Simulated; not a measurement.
# Simulated STM of Pb(100)-(2x1)-Co, hollow site, part 4 of 5

Aim: Tersoff-Hamann images and vacuum spectra of Pb(100)-(2x1)-Co, hollow site.

Plane-wave DFT, PBE-D3(BJ), built-in PAW (the session's first sound run).

So far, work function, upper face (eV): step 2 (relaxing the slab, PBE D3(BJ)) 3.92; step 3 (images and spectra, PBE D3(BJ)) 3.88; step 4 (another functional: hamiltonian.xc = "r2scan") 3.95.

### Step 5. Another functional: hamiltonian.xc = "lda"

This step: plane-wave DFT, LDA, built-in PAW; Tersoff-Hamann images, but for the change named below.

The geometry is kept and the functional is LDA; other changes against the main runs: but for the change named below files and no dispersion term, which doesn't act on the electrons.

input.yaml reads:

```yaml
crystal:
  lattice:
    - [7.0003571337, 0.0, 0.0]
    - [0.0, 3.5001785669, 0.0]
    - [0.0, 0.0, 25.677481936]
  atoms:
    - { symbol: Pb, position: [0.25, 0.5, 0.331029344] }
    - { symbol: Pb, position: [0.75, 0.5, 0.331029344] }
    - { symbol: Pb, position: [0.0, 0.0, 0.4274173] }
    - { symbol: Pb, position: [0.5, 0.0, 0.4274173] }
    - { symbol: Pb, position: [0.25, 0.5, 0.5250396657] }
    - { symbol: Pb, position: [0.75, 0.5, 0.5300487236] }
    - { symbol: Pb, position: [-0.0254938523, 0.0, 0.6353466874] }
    - { symbol: Pb, position: [0.5254938523, 0.0, 0.6353466874] }
    - { symbol: Co, position: [0.25, 0.5, 0.6249228967], spin: 2.0 }
magnetization:
  spin_polarized: true
kpoints:
  mp_grid: { grid: [10, 18, 1] }
hamiltonian:
  xc: lda
scf:
  occupations: { method: fermi_dirac, width: 0.05 }
  convergence: { dr2_threshold: 1.0e-09 }
  n_extra_bands: 20
efield:
  axis: 3
  dipole_correction: true
  ramp_position: 0.97
  ramp_width: 0.06
output:
  band_densities: [{ e_range: [-1.0, 0] }, { e_range: [0, 1.0] }]
  write_potential: true
  write_density: true
  volumetric_format: npy
```

Launch:

```bash
$ dft run input.yaml --threads 4 --pin off --max-ram 12288MiB --backend cpu --events-out ev --progress --plain --runs-dir out
```

Numbers of over 12 decimals in the logs are rounded to 6 here.

The log of the run:

```text
[...]
Crystal: 9 atoms, lattice volume = 629.163 Å³
Basis set: ecut = 420 eV, 12265 PW (Γ)
Bands: 85, of which v1, the nominal top of the filled ones, is band 65 counted from 1 (64 counted from 0)
Symmetry: 4 space group operations
k-points: 60 of 180
[...]
Starting moments: Σ|m| = 2 μB on 1 of 9 sites
[...]
SCF iter   1: F=—  HF=-97876.931565 eV  |F-HF|=—  |Δ(HF+E_count)|=         —  Δρ=3.51e-2 (↑1.42e-2 ↓3.51e-2)  dr2=1.48e1  dr2_m=3.29e0  M=0.516 μB ∫|m|=0.763 μB  β_m=0.40  ethr=3.10e-3  p=0.000 e·Å  D=1.91e-7 V/Å  ΔV_dip=-0.00 eV  dr2_dipole=3.62e0  V_vac-E_F(+/−)=5.46/5.46 eV  ⟨swp⟩=8.5  Hψ=45936  notcnv=0  defer=384
[...]
SCF iter  17: F=-97878.546345 eV  HF=-97878.546345 eV  |F-HF|=1.46e-11  |Δ(HF+E_count)|=  1.16e-10  Δρ=2.65e-8 (↑2.27e-8 ↓2.65e-8)  dr2=7.37e-12  dr2_m=1.02e-13  M=0.000 μB ∫|m|=0.000 μB  ethr=1.00e-12  p=-0.018 e·Å  D=-5.28e-3 V/Å  ΔV_dip=0.14 eV  dr2_dipole=1.91e-13  V_vac-E_F(+/−)=4.20/4.07 eV  ⟨swp⟩=12.0  Hψ=48526  notcnv=0
SCF 1 converged in 17 iterations: F = -97878.546345 eV  dr2 = 7.37e-12
[...]
SCF iter   1: F=—  HF=-97878.546345 eV  |F-HF|=—  |Δ(HF+E_count)|=         —  Δρ=2.62e-8 (↑2.29e-8 ↓2.62e-8)  dr2=7.27e-12  dr2_m=1.10e-13  M=0.000 μB ∫|m|=0.000 μB  ethr=1.00e-12  p=-0.018 e·Å  D=-5.28e-3 V/Å  ΔV_dip=0.14 eV  dr2_dipole=1.86e-13  V_vac-E_F(+/−)=4.20/4.07 eV  ⟨swp⟩=1.0  Hψ=39137  notcnv=0
efield: sawtooth ramp at fractional position 0.9700 (kept from the solve that this one continues, or follows in the run), width 0.0600; the density the first Hamiltonian is built on has a dipole p = -0.018 e·Å; the dipole correction subtracts the counter field D = -5.28e-3 V/Å, which shifts the + side's vacuum level by +0.14 eV against the − side's; the planar-averaged density in the ramp window peaks in size at 1.4e-6 e/Å³
[...]
SCF iter   2: F=—  HF=-97880.628121 eV  |F-HF|=—  |Δ(HF+E_count)|=    2.08e0  Δρ=3.57e-2 (↑1.91e-2 ↓3.57e-2)  dr2=6.66e1  dr2_m=4.08e-1  M=0.090 μB ∫|m|=0.204 μB  ethr=7.75e-7  p=0.197 e·Å  D=5.66e-2 V/Å  ΔV_dip=-1.45 eV  dr2_dipole=2.57e1  V_vac-E_F(+/−)=3.67/5.12 eV  ⟨swp⟩=1.1  Hψ=56751  notcnv=0
[...]
SCF iter   5: F=—  HF=-97878.546393 eV  |F-HF|=—  |Δ(HF+E_count)|=   2.93e-3  Δρ=2.94e-4 (↑1.80e-4 ↓2.94e-4)  dr2=3.43e-3  dr2_m=1.98e-5  M=0.044 μB ∫|m|=0.062 μB  ethr=7.75e-7  p=-0.018 e·Å  D=-5.29e-3 V/Å  ΔV_dip=0.14 eV  dr2_dipole=8.96e-4  V_vac-E_F(+/−)=4.21/4.07 eV  ⟨swp⟩=1.0  Hψ=29212  notcnv=0
an SCF towards Hund's moment on open shells that bore less, with the run's symmetry operations kept, reached no lower state that the run goes on to. This is no proof of a minimum
WARN: the starting moments were not kept: the SCF closed with an absolute magnetisation of 4.2e-6 μB, where they sum to 2 μB in size (1 site). That is at most 0.1 of that sum. Measured as dr2_m measures the in/out step, that magnetisation stands 2.4e-11 eV from none, at or under the dr2_threshold of 1.0e-9 eV: it is no larger than a step whose dr2_m would equal this threshold. The system may hold no moment; this SCF  [...]
[...]
SCF converged after 17 iterations
Magnetization: 0.0000 μB (64.5000 up, 64.5000 down)
Absolute magnetization: 0.0000 μB (∫|ρ↑−ρ↓|, with the PAW one-centre terms)
[...]
Per-site moments (μB) at R_I (Å): [(8.998952780175919e-8, 1.443824), (2.546043698516539e-8, 1.443824), (-4.212996909200653e-8, 1.443824), (-4.2129968970544304e-8, 1.443824), (-4.238394755277705e-8, 1.057959), (6.319340794489243e-8, 1.443824), (-2.4864310903218214e-8, 1.079914), (-2.4864310921835912e-8, 1.079914), (3.2282559301495734e-6, 1.057959)]
Free energy (F): -97878.546345 eV
[...]
Internal energy: -97878.496685 eV  (E = F + TS)
E sigma→0 (E₀):  -97878.521515 eV
Entropy (-TS):   -0.049659 eV (-5.518 meV/atom)
Fermi energy:    1.921484 eV
Dipole field:    D = -0.005282 V/Å  (p = -0.018367 e·Å, saw-weighted, corrected)
Work function:   Φ+ = 4.2033 eV   Φ− = 4.0677 eV
[...]
--- Band table (eV; the first three rows and the last of 120) ---
  k-point 0 ↑: bands = [... 61 lower, 1.3285, 1.3599, 2.7263, 3.2233, 3.7056, 4.4417, 4.4775, 4.7504, ... 16 higher]
  k-point 1 ↑: bands = [... 61 lower, 1.2851, 1.4027, 2.7515, 3.2423, 3.5825, 4.0749, 4.5218, 4.7391, ... 16 higher]
  k-point 2 ↑: bands = [... 61 lower, 1.2280, 1.4417, 2.7882, 3.1244, 3.2961, 3.3522, 4.5142, 4.6477, ... 16 higher]
  k-point 59 ↓: bands = [... 61 lower, 0.9987, 1.2210, 1.2438, 1.7374, 2.9137, 3.0466, 3.1546, 3.2946, ... 16 higher]
--- Band densities, each state counted as filled ---
  window                                       electrons  max residual (eV)  cut levels
  e_range: [-1, 0]                   4.150000 + 4.150000             2.6e-6           0
  e_range: [0, 1]                    2.966667 + 2.966667             3.7e-4           0
```

It took 29 min on 4 threads of Arm Neoverse N1, shared host; peak memory 11 GiB.

This step gave:

```yaml
energy_at_zero_smearing: -97878.5215 eV
work_function_upper_face: 4.203 eV
work_function_lower_face: 4.068 eV
dipole_along_the_normal: -0.01837 e·Å
decay_constant_at_minus_1_v: 1.160 Å⁻¹
decay_constant_at_plus_1_v: 1.061 Å⁻¹
step_between_the_vacuum_levels: 0.1356 eV
```

Tip height over the top atom over a1 and a2. Constant current at the density 8.204e-04 e/Å^3, sample bias -1 V.

Ten even steps from '_' (2.17 Å) to '@' (2.65 Å):
```
@@%%**++==------==++**%%@@@@@@@@@@%%%%%%@@@@@@@@
%%%%**++==========++**%%%%@@@@@@@@%%%%%%@@@@@@@@
%%##**++++======++++**##%%@@@@@@%%%%%%%%%%@@@@@@
%%##****++++++++++****##%%%%%%%%%%######%%%%%%%%
####******************####%%%%####******####%%%%
####******************########****++++++****####
********##########************++++======++++****
++****##############****++++++====------====++++
++****####%%%%%%####****++====--::::::::::--====
==++**##%%%%%%%%%%##**++====--::..........::--==
==++**##%%%%%%%%%%##**++==--::..__________..::--
==++**##%%%%%%%%%%##**++==--::..__________..::--
==++**##%%%%%%%%%%##**++==--::..__________..::--
==++**##%%%%%%%%%%##**++====--::..........::--==
++****####%%%%%%####****++====--::::::::::--====
++****##############****++++++====------====++++
********##########************++++======++++****
####******************########****++++++****####
####******************####%%%%####******####%%%%
%%##****++++++++++****##%%%%%%%%%%######%%%%%%%%
%%##**++++======++++**##%%@@@@@@%%%%%%%%%%@@@@@@
%%%%**++==========++**%%%%@@@@@@@@%%%%%%@@@@@@@@
@@%%**++==------==++**%%@@@@@@@@@@%%%%%%@@@@@@@@
@@%%**++==------==++**%%@@@@@@@@@@%%%%%%@@@@@@@@
```
Columns: a1 from 0 to 0.958; rows upwards: a2 from 0 to 0.958.

Tip height over the top atom over a1 and a2. Constant current at the density 8.204e-04 e/Å^3, sample bias -1 V, tip polarisation 0.4 along the up spin.

Values in Å, 12 rows by 16 columns, each cell a mean:
```
2.59 2.52 2.43 2.37 2.36 2.38 2.47 2.54 2.62 2.64 2.63 2.60 2.59 2.61 2.64 2.64
2.57 2.52 2.45 2.42 2.42 2.43 2.48 2.53 2.59 2.60 2.59 2.56 2.55 2.57 2.60 2.60
2.53 2.51 2.49 2.48 2.48 2.48 2.49 2.51 2.53 2.54 2.51 2.48 2.47 2.49 2.53 2.54
2.48 2.49 2.52 2.54 2.54 2.53 2.51 2.49 2.47 2.45 2.41 2.38 2.36 2.38 2.43 2.46
2.43 2.49 2.54 2.57 2.58 2.56 2.52 2.47 2.41 2.36 2.30 2.26 2.25 2.27 2.32 2.37
2.41 2.48 2.55 2.59 2.60 2.58 2.53 2.46 2.37 2.30 2.23 2.19 2.18 2.20 2.26 2.32
2.42 2.48 2.55 2.58 2.59 2.57 2.52 2.47 2.39 2.32 2.26 2.22 2.20 2.23 2.28 2.34
2.45 2.49 2.53 2.56 2.56 2.55 2.52 2.48 2.44 2.40 2.35 2.32 2.30 2.33 2.37 2.41
2.50 2.50 2.50 2.51 2.52 2.51 2.50 2.50 2.50 2.50 2.46 2.43 2.42 2.44 2.48 2.50
2.55 2.51 2.47 2.45 2.45 2.46 2.48 2.52 2.56 2.57 2.55 2.52 2.51 2.53 2.56 2.57
2.58 2.52 2.44 2.40 2.38 2.40 2.47 2.54 2.61 2.63 2.61 2.58 2.57 2.59 2.62 2.62
2.60 2.53 2.42 2.36 2.34 2.37 2.46 2.55 2.62 2.65 2.64 2.61 2.60 2.62 2.65 2.65
```
Columns: a1 from 0 to 0.958; rows upwards: a2 from 0 to 0.958.

Tip height over the top atom over a1 and a2. Constant current at the density 1.691e-03 e/Å^3, sample bias +1 V.

Ten even steps from '_' (2.25 Å) to '@' (2.62 Å):
```
%%##**++----::----++**##%%@@@@%%%%##**##%%%%@@@@
%%##**++==------==++**##%%@@@@%%##******##%%@@@@
%%##**++==========++**##%%%%%%%%##******##%%%%%%
%%##****++++++++++****##%%%%%%##**++++++**##%%%%
######**************##########****++==++****####
############################****++======++****##
##########################****++==------==++****
**######%%%%%%%%%%######****++==--::::::--==++**
**####%%%%@@@@@@%%%%####**++==--::......::--==++
****##%%@@@@@@@@@@%%##****++==--....__....--==++
++**##%%@@@@@@@@@@%%##**++==--::..______..::--==
++**##%%@@@@@@@@@@%%##**++==--::..______..::--==
++**##%%@@@@@@@@@@%%##**++==--::..______..::--==
****##%%@@@@@@@@@@%%##****++==--....__....--==++
**####%%%%@@@@@@%%%%####**++==--::......::--==++
**######%%%%%%%%%%######****++==--::::::--==++**
##########################****++==------==++****
############################****++======++****##
######**************##########****++==++****####
%%##****++++++++++****##%%%%%%##**++++++**##%%%%
%%##**++==========++**##%%%%%%%%##******##%%%%%%
%%##**++==------==++**##%%@@@@%%##******##%%@@@@
%%##**++----::----++**##%%@@@@%%%%##**##%%%%@@@@
%%##**++--::::::--++**##%%@@@@%%%%##**##%%%%@@@@
```
Columns: a1 from 0 to 0.958; rows upwards: a2 from 0 to 0.958.

Tip height over the top atom over a1 and a2. Constant current at the density 1.691e-03 e/Å^3, sample bias +1 V, tip polarisation 0.4 along the up spin.

Ten even steps from '0' (2.25 Å) to '9' (2.62 Å):
```
876533233567899887678899
876543334567899876667899
876544444567888876667888
876655555667888765556788
777666666677777665456677
777777777777776654445667
777777777777766543334566
677788888777665432223456
677889998877654321112345
667899999876654311011345
567899999876543210001234
567899999876543210001234
567899999876543210001234
667899999876654311011345
677889998877654321112345
677788888777665432223456
777777777777766543334566
777777777777776654445667
777666666677777665456677
876655555667888765556788
876544444567888876667888
876543334567899876667899
876533233567899887678899
876532223567899887678899
```
Columns: a1 from 0 to 0.958; rows upwards: a2 from 0 to 0.958.

The work function comes to 4.20 eV, +0.32 eV from the first level.

### Step 6. Varying the input

This step: plane-wave DFT, PBE-D3(BJ), built-in PAW; Tersoff-Hamann images.

A run with a changed input: it repeats the earlier run that gave the images with kpoints.mp_grid.grid from [10, 18, 1] to [2, 4, 1]; its output block differs too.

input.yaml, as its differences from that of step 5:

```diff
@@ -18,5 +18,6 @@
 kpoints:
-  mp_grid: { grid: [10, 18, 1] }
+  mp_grid: { grid: [2, 4, 1] }
 hamiltonian:
-  xc: lda
+  xc: pbe
+  dispersion: d3bj
 scf:
```

The log of the run:

```text
[...]
Crystal: 9 atoms, lattice volume = 629.163 Å³
Basis set: ecut = 420 eV, 12265 PW (Γ)
Bands: 85, of which v1, the nominal top of the filled ones, is band 65 counted from 1 (64 counted from 0)
Symmetry: 4 space group operations
k-points: 6 of 8
[...]
Starting moments: Σ|m| = 2 μB on 1 of 9 sites
[...]
SCF iter   1: F=—  HF=-100376.159731 eV  |F-HF|=—  |Δ(HF+E_count)|=         —  Δρ=3.36e-2 (↑1.04e-2 ↓3.36e-2)  dr2=1.52e1  dr2_m=2.58e0  M=0.613 μB ∫|m|=1.004 μB  β_m=0.43  ethr=3.10e-3  p=0.000 e·Å  D=1.91e-7 V/Å  ΔV_dip=-0.00 eV  dr2_dipole=3.68e0  V_vac-E_F(+/−)=5.23/5.23 eV  ⟨swp⟩=9.1  Hψ=4716  notcnv=0  defer=26
[...]
SCF iter  16: F=-100377.761202 eV  HF=-100377.761202 eV  |F-HF|=6.69e-10  |Δ(HF+E_count)|=  2.91e-11  Δρ=2.52e-7 (↑8.42e-8 ↓2.52e-7)  dr2=8.03e-10  dr2_m=4.45e-11  M=0.995 μB ∫|m|=1.245 μB  ethr=1.00e-12  p=-0.025 e·Å  D=-7.08e-3 V/Å  ΔV_dip=0.18 eV  dr2_dipole=6.79e-11  V_vac-E_F(+/−)=3.98/3.80 eV  ⟨swp⟩=11.5  Hψ=5027  notcnv=0
SCF 1 converged in 16 iterations: F = -100377.761202 eV  dr2 = 8.03e-10
[...]
SCF converged after 16 iterations
Magnetization: 0.9949 μB (64.9975 up, 64.0025 down)
Absolute magnetization: 1.2473 μB (∫|ρ↑−ρ↓|, with the PAW one-centre terms)
[...]
Per-site moments (μB) at R_I (Å): [(0.025908, 1.443824), (0.011092, 1.443824), (-0.00436793, 1.443824), (-0.00436793, 1.443824), (-0.012953, 1.057959), (0.041754, 1.443824), (0.00231784, 1.079914), (0.00231784, 1.079914), (0.880384, 1.057959)]
Free energy (F): -100377.761202 eV
[...]
Internal energy: -100377.715296 eV  (E = F + TS)
E sigma→0 (E₀):  -100377.738249 eV
Entropy (-TS):   -0.045906 eV (-5.101 meV/atom)
Fermi energy:    2.178208 eV
Dipole field:    D = -0.007072 V/Å  (p = -0.024588 e·Å, saw-weighted, corrected)
Work function:   Φ+ = 3.9812 eV   Φ− = 3.7996 eV
[...]
--- Band table (eV; the first three rows and the last of 12) ---
  k-point 0 ↑: bands = [... 61 lower, 1.1862, 1.5771, 3.0187, 3.4966, 4.0115, 4.8294, 4.8671, 5.1000, ... 16 higher]
  k-point 1 ↑: bands = [... 61 lower, 1.2745, 1.3210, 1.6255, 2.1273, 3.1242, 3.4301, 3.5734, 3.6653, ... 16 higher]
  k-point 2 ↑: bands = [... 61 lower, 0.9065, 1.0159, 1.1721, 1.3535, 1.6691, 1.7804, 2.9318, 3.0289, ... 16 higher]
  k-point 5 ↓: bands = [... 61 lower, 1.6316, 1.6975, 1.7504, 2.4633, 3.3179, 3.3948, 3.5115, 3.6718, ... 16 higher]
--- Band densities, each state counted as filled ---
  window                                       electrons  max residual (eV)  cut levels
  e_range: [-1, 0]                   4.500000 + 4.500000             2.8e-6           0
  e_range: [0, 1]                    1.750000 + 2.500000             2.5e-4           0
```

The job ended after 45 s (4 threads; peak memory 1.7 GiB).

| quantity | this run | earlier run | difference |
| --- | --- | --- | --- |
| work function, upper face (eV) | 3.981 | 3.881 | 0.10 |
| work function, lower face (eV) | 3.800 | 3.754 | 0.045 |
| dipole along the normal (e·Å) | -0.02459 | -0.01707 | -0.0075 |
| total moment (μB) | 0.9949 | 0.5732 | 0.42 |
| decay constant at -1 V (Å⁻¹) | 1.121 | 1.108 | 0.014 |
| corrugation at -1 V, setpoint from 2.5 Å (Å) | 0.4371 | 0.5010 | -0.064 |
| corrugation at -1 V, setpoint from 2.5 Å, polarised tip (Å) | 0.3910 | 0.4628 | -0.072 |
| decay constant at +1 V (Å⁻¹) | 0.9429 | 1.003 | -0.060 |
| corrugation at +1 V, setpoint from 2.5 Å (Å) | 0.4572 | 0.3873 | 0.070 |

What moves beyond 0.01 in its unit (for the dipole 0.5 % and 5e-5 e·Å, for corrugations under 0.1 Å a tenth of their size): dipole along the normal (-0.00752 e·Å), total moment (+0.422 μB), work function, upper face (+0.101 eV), corrugation at -1 V, setpoint from 2.5 Å, polarised tip (-0.0718 Å) and corrugation at +1 V, setpoint from 2.5 Å (+0.0698 Å), among others.

The change shows in the results, which are not taken further.

[end of part 4 of 5]

[Logs are printed without paths, hosts, clocks, repeated set-up lines and the standing remarks that a program may print on its own settings, such as how far it seeks lower states.]

[Hosts, paths, dates, database ids (printed as entryN), source tags and the programs' standing remarks are cut or masked in the printed files.]
